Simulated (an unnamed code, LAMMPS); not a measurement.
# A ladder of settings on liquid mixture of hexane and H2O at 300 K (232 atoms), part 3 of 4

Aim: see how far forces, energy, pressure and gap of liquid mixture of hexane and H2O at 300 K (232 atoms) move when the settings change, and what each change costs. A setting counts as converged where the r.m.s. difference of forces stays under 1 % of the r.m.s. force.

unnamed code; Kohn-Sham DFT, PBE+D4, PAW (set soft_2), plane waves.

The cell: 66 C, 162 H and 4 O. The network of contacts between molecules at the start is that of the classical potential that made the cell. The density was typed from a rule of thumb and may lie off the real one at this temperature. Only the Γ point is sampled in the main run, in a cell whose shortest periodic width is 14 Å.

So far. Step 6 (Functional LDA (no dispersion)): Forces differ from the reference by 198 meV/Å r.m.s., 22 % of their size; the pressure by -0.85 GPa and the gap by -0.22 eV. Step 7 (K-mesh 2×2×2): Forces differ from the reference by 0.42 meV/Å r.m.s., 0.047 % of their size, well within a tolerance of 1 %. It took 2.4 min and 9 cycles; the reference's time can't be set against it, since the two runs asked for unlike analyses.

### 8. Cutoff 300 eV

The basis is cut, and this run measures the price in accuracy. It goes from 420 to 300 eV.

Contents of input.yaml:

```yaml
crystal:
  lattice:
    - [13.5822, 0.0, 0.0]
    - [0.0, 13.5822, 0.0]
    - [0.0, 0.0, 13.5822]
  atoms:
    [... the 232 atom lines of step 3 ...]
kpoints:
  mp_grid: { grid: [1, 1, 1] }
hamiltonian:
  xc: pbe
  dispersion: d4
scf:
  occupations: { method: fixed }
output:
  forces: true
  stress: true
  populations: true
  dos:
    method: { smearing: { sigma: 0.1 } }
    de: 0.1
    projected: { site_lists: { C: [C], H: [H], O: [O] } }
  eigenvalues: true
basis:
  ecutwfc: "300 eV"
```

Command:

```bash
$ dft run input.yaml --threads 8 --pin off --max-ram 15872MiB --backend cpu --events-out ev --progress --plain --runs-dir out
```

Numbers of over 12 decimals in the logs are rounded to 6 here.

Output:

```text
Warning: basis.ecutwfc = 300 eV is below the records' recommended 420 eV, and the density's cutoff is lower with it unless basis.ecutrho_ratio is high enough to keep the records' density cutoff: compare with a run at a higher cutoff
[...]
Crystal: 232 atoms, lattice volume = 2505.592 Å³
Basis set: ecut = 300 eV, 29423 PW (Γ), exchange–correlation on 160×160×160 points (8 copies of the dense FFT grid, shifted against one another)
Bands: 457, of which v1, the nominal top of the filled ones, is band 225 counted from 1 (224 counted from 0)
Symmetry: 1 space group operations
[...]
k-points: 1
[...]
SCF iter   1: F=—  HF=-21429.736987 eV  |F-HF|=—  |Δ(HF+E_count)|=         —  Δρ=7.27e-3  dr2=5.80e-1  ethr=1.77e-3  ⟨swp⟩=4.0  Hψ=1590  notcnv=0  defer=229
[...]
SCF iter   9: F=-21429.943574 eV  HF=-21429.943574 eV  |F-HF|=1.49e-8  |Δ(HF+E_count)|=   2.89e-7  Δρ=1.36e-6  dr2=5.20e-8  ethr=2.22e-11  ⟨swp⟩=18.0  Hψ=3649  notcnv=0
SCF 1 converged in 9 iterations: F = -21429.943574 eV  dr2 = 5.20e-8
[...]
SCF converged after 9 iterations
Free energy (F): -21429.943574 eV
[...]
Internal energy: -21429.943574 eV  (E = F + TS)
E sigma→0 (E₀):  -21429.943574 eV
Fermi energy:    -2.978991 eV
[...]
--- Forces (eV/Å), atoms counted from 1 ---
  atom   1  C      1.10239443     0.36161086     0.49861775
  atom   2  C     -1.30837887    -0.74157936     0.11034116
  atom   3  C      0.93972111     2.79214304    -2.04213323
  atom   4  C      1.37488951    -2.56874787    -0.54063197
  atom   5  C      1.45888185    -0.27555378     0.58236593
  atom   6  C     -0.33624195    -0.84559819     0.29875384
  atom   7  H     -0.56997261    -0.68096173    -0.18813858
  atom   8  H      0.33638193    -0.12477002    -0.28659739
  atom   9  H      0.33208511     0.22347481     0.00754801
  atom  10  H      0.07283021     0.42548107     0.63918615
  atom  11  H     -0.10873992    -0.07714770    -0.66797040
  atom  12  H     -0.14654847    -0.87252387     1.97749886
  atom  13  H      0.02576123    -0.13099258    -0.02408576
  atom  14  H     -0.28188779     0.23407209    -0.06766595
[...]
atom 231  H      0.46985774     0.63261711    -1.24968354
  atom 232  H     -0.74029872    -0.52395686     0.22975460
  max |Σ_I F_I| component: 5.07e-5 eV/Å
--- Stress (GPa, compression-positive) ---
        2.608983      -0.536067      -0.373596
       -0.536067       1.892481      -0.277913
       -0.373596      -0.277913       3.067277
  P = ⅓ Tr σ = 2.5229 GPa (25.229 kbar)
--- Band table (eV) ---
[...]
--- Löwdin populations: 232 sites ---
  site symbol       q [e]
     0      C      4.4374
     1      C      4.2692
     2      C      4.2766
[...]
231      H      0.5975
  spilling = 0.012793 (of n_electrons = 450.000000)
```

Wall time 12 s (8 threads of Intel Xeon Platinum 8488C (Sapphire Rapids), shared host); peak memory 2.3 GiB.

The program notes that the cutoff lies under the one recommended for these potentials.

Forces differ from the reference by 59 meV/Å r.m.s., 6.7 % of their size, far over a tolerance of 1 %; the energy by +68 meV/atom, the pressure by +0.47 GPa and the gap by -0.0057 eV. The setting is coarser than the default on purpose.

### 9. Support functions low

The cell is solved in localised support functions.

This step: Kohn-Sham DFT, PBE+D4, PAW (set soft_2), localised support functions (low) (unnamed code).

Changes to input.yaml since step 8:

```diff
@@ -14,2 +14,4 @@
   occupations: { method: fixed }
+  eigensolver: { kind: { support_functions: { accuracy: low } } }
+  max_iter: 150
 output:
@@ -23,3 +25 @@
   eigenvalues: true
-basis:
-  ecutwfc: "300 eV"
```

Output:

```text
Warning: scf.eigensolver.kind.support_functions: disabling space-group detection — the functions' gradient is summed over unrotated k-points, so no spatial operation reduces the k-mesh or symmetrises the density; time reversal is kept, so that k and −k are solved as one point where they differ and the mesh holds both, and exact exchange and, on two spinor components, a DFT+U term hold to it where the run has them: [...]
settings of this run that can trade accuracy for cost: scf.eigensolver.kind.support_functions; scf.eigensolver.kind.support_functions.accuracy: low [...]
[...]
Crystal: 232 atoms, lattice volume = 2505.592 Å³
Basis set: ecut = 420 eV, 49029 PW (Γ), exchange–correlation on 240×240×240 points (8 copies of the dense FFT grid, shifted against one another)
Bands: 270, of which v1, the nominal top of the filled ones, is band 225 counted from 1 (224 counted from 0)
Symmetry: 1 space group operations
k-points: 1
[...]
SCF iter   1: F=—  HF=-21535.324401 eV  |F-HF|=—  |Δ(HF+E_count)|=         —  Δρ=1.08e-1  dr2=3.53e2  ethr=1.00e-1
[...]
SCF iter   9: F=—  HF=-21446.604706 eV  |F-HF|=—  |Δ(HF+E_count)|=   4.04e-3  Δρ=8.00e-5  dr2=2.65e-4  ethr=2.80e-7  κ⁻¹=1.1e-5(r=7)
SCF iter  10: F=-21446.607107 eV  HF=-21446.607126 eV  |F-HF|=1.89e-5  |Δ(HF+E_count)|=   2.42e-3  Δρ=3.26e-5  dr2=4.19e-5  ethr=5.89e-8
SCF 1 converged in 10 iterations: F = -21446.624827 eV  dr2 = 4.19e-5
[...]
output.dos: on the support functions the solved levels are converged up to 7.338 eV from the Fermi level, so that the curves end at 6.717 eV, below the run's highest bands: a larger scf.n_extra_bands or scf.max_iter (beside forces or a stress its default or more) can extend them
SCF converged after 10 iterations
Stability not checked: this state was not tested for a lower state beside it, because the mixer in use, unlike msr1, does not test its closes by its own steps (another_mixer; see scf.mixing.algorithm and scf.lower_state_search)
Free energy (F): -21446.624827 eV
[...]
Internal energy: -21446.624827 eV  (E = F + TS)
E sigma→0 (E₀):  -21446.624827 eV
Fermi energy:    -2.976306 eV
[...]
Σ components = -21446.624827   (vs F -21446.624827, Δ=0.00e0)
--- Forces (eV/Å), atoms counted from 1 ---
  atom   1  C      1.14326836     0.33535782     0.51363203
  atom   2  C     -1.20150847    -0.66298225     0.06077417
  atom   3  C      0.91855496     2.66984842    -2.01679312
  atom   4  C      1.33786622    -2.46322522    -0.55288888
[...]
atom 232  H     -0.73913044    -0.52068439     0.22726933
  max |Σ_I F_I| component: 6.19e-3 eV/Å
--- Stress (GPa, compression-positive) ---
        2.082599      -0.552875      -0.400518
       -0.552874       1.348820      -0.263985
       -0.400518      -0.263985       2.622982
  P = ⅓ Tr σ = 2.0181 GPa (20.181 kbar)
--- Band table (eV) ---
[...]
--- Löwdin populations: 232 sites ---
  site symbol       q [e]
     0      C      4.4350
     1      C      4.2681
     2      C      4.2753
[...]
231      H      0.6026
  spilling = 0.012817 (of n_electrons = 450.000000)
[...]
```

Run time: 94 s. Hardware: 8 threads; peak memory 6.2 GiB.

The program notes that the band table was not solved further than the SCF left it and it switched symmetry off.

Keys that differ from the reference: support_functions.accuracy = "low" and scf.max_iter = 150.

Forces differ from the reference by 6.5 meV/Å r.m.s., 0.73 % of their size, within a tolerance of 1 %; the energy by -3.5 meV/atom and the pressure by -0.031 GPa. It took 94 s and 10 cycles; the reference's time can't be set against it, since the two runs asked for unlike analyses.

### 10. Support functions high

With localised support functions most steps grow linearly with size, though the diagonalisation grows faster unless the density matrix is cut; this run measures error and cost at this size. Besides, the program derives a nominal cutoff of 631 eV for this run, against the reference's 420.

This step: Kohn-Sham DFT, PBE+D4, PAW (set soft_2), localised support functions (high) (unnamed code).

input.yaml, the sections that differ from step 9:

```yaml
scf:
  occupations: { method: fixed }
  eigensolver: { kind: { support_functions: { accuracy: high } } }
  max_iter: 150
output:
  forces: true
  stress: true
  populations: true
  dos:
    method: { smearing: { sigma: 0.08 } }
    de: 0.1
    projected: { site_lists: { C: [C], H: [H], O: [O] } }
  eigenvalues: true
# crystal, kpoints, hamiltonian: as in step 9
```

Output:

```text
[...]
Warning: basis.ecutwfc = 631 eV, auto-derived: no grid that the accuracy of the support functions lays serves the files at the lower one that their records recommend; a deck with other species or settings can derive another value
[...]
Crystal: 232 atoms, lattice volume = 2505.592 Å³
Basis set: ecut = 631 eV, 90087 PW (Γ), exchange–correlation on 256×256×256 points (8 copies of the dense FFT grid, shifted against one another)
Bands: 270, of which v1, the nominal top of the filled ones, is band 225 counted from 1 (224 counted from 0)
Symmetry: 1 space group operations
k-points: 1
[...]
SCF iter   1: F=—  HF=-21535.024672 eV  |F-HF|=—  |Δ(HF+E_count)|=         —  Δρ=1.08e-1  dr2=3.56e2  ethr=1.00e-1
[...]
SCF iter  16: F=—  HF=-21446.625104 eV  |F-HF|=—  |Δ(HF+E_count)|=   4.49e-4  Δρ=1.35e-6  dr2=6.65e-8  ethr=2.22e-11  κ⁻¹=6.3e-6(r=7)
SCF iter  17: F=-21446.625369 eV  HF=-21446.625369 eV  |F-HF|=1.23e-8  |Δ(HF+E_count)|=   2.65e-4  Δρ=6.68e-7  dr2=2.10e-8  ethr=1.48e-11
SCF 1 converged in 17 iterations: F = -21446.627912 eV  dr2 = 2.10e-8
[...]
SCF converged after 17 iterations
[...]
Free energy (F): -21446.627912 eV
[...]
Internal energy: -21446.627912 eV  (E = F + TS)
E sigma→0 (E₀):  -21446.627912 eV
Fermi energy:    -2.975230 eV
[...]
Σ components = -21446.627912   (vs F -21446.627912, Δ=0.00e0)
--- Forces (eV/Å), atoms counted from 1 ---
  atom   1  C      1.14261744     0.33612174     0.51368780
  atom   2  C     -1.20157534    -0.66379327     0.06153729
  atom   3  C      0.91868024     2.67100096    -2.01689394
  atom   4  C      1.33788679    -2.46349368    -0.55321645
[...]
atom 232  H     -0.73975813    -0.52081519     0.22749286
  max |Σ_I F_I| component: 7.85e-4 eV/Å
--- Stress (GPa, compression-positive) ---
        2.078980      -0.552851      -0.400537
       -0.552850       1.345227      -0.263896
       -0.400536      -0.263897       2.619622
  P = ⅓ Tr σ = 2.0146 GPa (20.146 kbar)
--- Band table (eV) ---
[...]
--- Löwdin populations: 232 sites ---
  site symbol       q [e]
     0      C      4.4352
     1      C      4.2681
     2      C      4.2754
[...]
231      H      0.6026
  spilling = 0.012816 (of n_electrons = 450.000000)
[...]
```

The job ended after 3.9 min (8 threads; peak memory 12 GiB; 30 min of CPU time).

Keys that differ from the reference: support_functions.accuracy = "high" and scf.max_iter = 150.

Forces differ from the reference by 6.5 meV/Å r.m.s., 0.73 % of their size, within a tolerance of 1 %; the energy by -3.5 meV/atom and the pressure by -0.035 GPa. It took 3.9 min and 17 cycles; the reference's time can't be set against it, since the two runs asked for unlike analyses.

### 11. Cutoff 600 eV

The basis is enlarged, to see how much basis error the reference still holds. It goes from 420 to 600 eV.

This step: Kohn-Sham DFT, PBE+D4, PAW (set soft_2), plane waves (unnamed code).

input.yaml, the sections that differ from step 10:

```yaml
scf:
  occupations: { method: fixed }
output:
  forces: true
  stress: true
  populations: true
  dos:
    method: { smearing: { sigma: 0.15 } }
    de: 0.1
    projected: { site_lists: { C: [C], H: [H], O: [O] } }
  eigenvalues: true
basis:
  ecutwfc: "600 eV"
# crystal, kpoints, hamiltonian: as in step 10
```

Output:

```text
[...]
Crystal: 232 atoms, lattice volume = 2505.592 Å³
Basis set: ecut = 600 eV, 83599 PW (Γ), exchange–correlation on 240×240×240 points (8 copies of the dense FFT grid, shifted against one another)
Bands: 457, of which v1, the nominal top of the filled ones, is band 225 counted from 1 (224 counted from 0)
Symmetry: 1 space group operations
[...]
k-points: 1
[...]
SCF iter   1: F=—  HF=-21446.491190 eV  |F-HF|=—  |Δ(HF+E_count)|=         —  Δρ=3.34e-3  dr2=4.58e-1  ethr=1.77e-3  ⟨swp⟩=5.0  Hψ=1594  notcnv=0  defer=230
[...]
SCF iter   8: F=—  HF=-21446.473630 eV  |F-HF|=—  |Δ(HF+E_count)|=   5.39e-7  Δρ=5.40e-6  dr2=6.34e-7  ethr=6.55e-10  ⟨swp⟩=3.0  Hψ=501  notcnv=0  defer=230
SCF iter   9: F=-21446.473630 eV  HF=-21446.473630 eV  |F-HF|=2.43e-8  |Δ(HF+E_count)|=   1.27e-8  Δρ=1.58e-6  dr2=6.20e-8  ethr=2.22e-11  ⟨swp⟩=18.0  Hψ=4028  notcnv=0
SCF 1 converged in 9 iterations: F = -21446.473630 eV  dr2 = 6.20e-8
[...]
SCF converged after 9 iterations
Free energy (F): -21446.473630 eV
[...]
Internal energy: -21446.473630 eV  (E = F + TS)
E sigma→0 (E₀):  -21446.473630 eV
Fermi energy:    -2.975122 eV
[...]
Σ components = -21446.473630   (vs F -21446.473630, Δ=0.00e0)
--- Forces (eV/Å), atoms counted from 1 ---
  atom   1  C      1.14231881     0.33616778     0.51354130
  atom   2  C     -1.20229410    -0.66420265     0.06182039
  atom   3  C      0.91872130     2.67153824    -2.01706108
  atom   4  C      1.33800780    -2.46390637    -0.55310479
[...]
atom 232  H     -0.73465690    -0.52205283     0.22431033
  max |Σ_I F_I| component: 9.71e-5 eV/Å
--- Stress (GPa, compression-positive) ---
        2.086813      -0.553032      -0.400181
       -0.553032       1.353488      -0.263615
       -0.400181      -0.263615       2.627062
  P = ⅓ Tr σ = 2.0225 GPa (20.225 kbar)
--- Band table (eV) ---
[...]
--- Löwdin populations: 232 sites ---
  site symbol       q [e]
     0      C      4.4351
     1      C      4.2681
     2      C      4.2753
[...]
231      H      0.6026
  spilling = 0.012814 (of n_electrons = 450.000000)
```

The job ended after 25 s (8 threads; peak memory 5.6 GiB; 3.2 min of CPU time).

Forces differ from the reference by 5.7 meV/Å r.m.s., 0.64 % of their size, within a tolerance of 1 %; the energy by -2.8 meV/atom and the pressure by -0.027 GPa.

### 12. Cost against change

Differences are against the plane-wave reference (Kohn-Sham DFT, PBE+D4, PAW (set soft_2), plane waves), whose r.m.s. force component is 0.892 eV/Å. Energies are set beside the reference only for runs with its functional, potentials and electron count. The program adds a Pulay correction for the finite basis to its stress, so pressure follows the cutoff otherwise than in a code without one. Times are for 8 threads of Intel Xeon Platinum 8488C (Sapphire Rapids), shared host. The reference's time includes grids, which some other runs skip.

| run | Δ force, r.m.s. (meV/Å) | share of r.m.s. force (%) | Δ energy (meV/atom) | Δ pressure (GPa) | Δ gap (eV) | cycles | time | host memory (GiB) |
| --- | --- | --- | --- | --- | --- | --- | --- | --- |
| reference | - | - | - | - | - | 9 | 18 s | 3.5 |
| charge +1 (smearing 0.025 eV, spin polarised) | 83.4 | 9.35 | - | - | - | 60 | 95 s | 6.0 |
| functional r2SCAN+D4 (500 eV) | 133 | 14.9 | - | -1.23 | 0.583 | 10 | 40 s | 6.9 |
| functional LDA (no dispersion) | 198 | 22.3 | - | -0.846 | -0.225 | 10 | 15 s | 3.2 |
| k-mesh 2×2×2 | 0.417 | 0.0468 | 0.0195 | -6.0e-4 | -0.0044 | 9 | 2.4 min | 12 |
| cutoff 300 eV | 59.4 | 6.66 | 68.4 | 0.474 | -0.0057 | 9 | 12 s | 2.3 |
| support functions low | 6.53 | 0.732 | -3.47 | -0.0311 | 0.0022 | 10 | 94 s | 6.2 |
| support functions high | 6.51 | 0.730 | -3.48 | -0.0346 | 1.0e-4 | 17 | 3.9 min | 12 |
| cutoff 600 eV | 5.68 | 0.637 | -2.81 | -0.0268 | 2.0e-4 | 9 | 25 s | 5.6 |

(Part 3 of 4 ends here.)

[Logs are printed without paths, hosts, clocks, repeated set-up lines and the standing remarks that a program may print on its own settings, such as how far it seeks lower states.]

[Hosts, paths, dates, database ids (printed as entryN), source tags and the programs' standing remarks are cut or masked in the printed files.]
